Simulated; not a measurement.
Consider linear La chain, one La replaced by N.

The cell holds 12 atoms: 11 La and 1 N. Cell: a = 7.500 Å, b = 7.500 Å, c = 33.634 Å, α = 90.0°, β = 90.0°, γ = 90.0°. Regions: held atoms, 8 atoms (8 La); free atoms, 4 atoms (3 La and 1 N). Vacuum lies along a and b. The structure's axis is c.

```xyz
12
Lattice="7.5000 0.0000 0.0000 0.0000 7.5000 0.0000 0.0000 0.0000 33.6343" Properties=species:S:1:pos:R:3
La    3.7500    3.7500    0.0000
La    3.7500    3.7500    3.0069
La    3.7500    3.7500    6.0137
La    3.7500    3.7500    9.0206
La    3.7500    3.7500   11.7419
La    3.7500    3.7500   14.6901
N     3.7500    3.7500   16.6911
La    3.7500    3.7500   18.7392
La    3.7500    3.7500   21.6069
La    3.7500    3.7500   24.6137
La    3.7500    3.7500   27.6206
La    3.7500    3.7500   30.6275
```

Method: DFT RPBE, plane waves, PAW; transmission of a junction in a chain. Run with cutoff 420 eV, 1×1×4 k-mesh, smearing width 0.05 eV, defect one La replaced by N. The program calls the step of the lead's Hamiltonian too large. The largest term of its error estimate for the conductance is 8 %. Spin-orbit coupling is left out.

Q: What does the calculation give for the transmission against energy?

Each channel passes at most one electron wave, so a value between whole numbers means that at least one channel is partly reflected. The transmission at the Fermi level comes to 0.756.

Transmission, one spin against energy, zero at the Fermi level:

```csv
energy (eV),"transmission, one spin"
-2.000,0
-1.790,0
-1.615,0
-1.405,0
-1.195,0
-0.985,0.00801
-0.810,0.277
-0.600,0.367
-0.390,0.572
-0.215,0.716
-0.005,0.754
0.205,0.832
0.415,0.873
0.590,0.871
0.660,0.910
0.800,0.713
1.010,0.240
1.150,0.855
1.185,0.191
1.395,0.537
1.605,0.909
1.815,1.31
```

Cost of the run (SCF, transmission and DOS, RPBE, La11N, 12 atoms, k-mesh 1×1×4, cutoff 420 eV): 1.9 min of wall time on 4 threads of Arm Neoverse V2, shared host.

[Logs are printed without paths, hosts, clocks, repeated set-up lines and the standing remarks that a program may print on its own settings, such as how far it seeks lower states.]

[Hosts, paths, dates, database ids (printed as entryN), source tags and the programs' standing remarks are cut or masked in the printed files.]
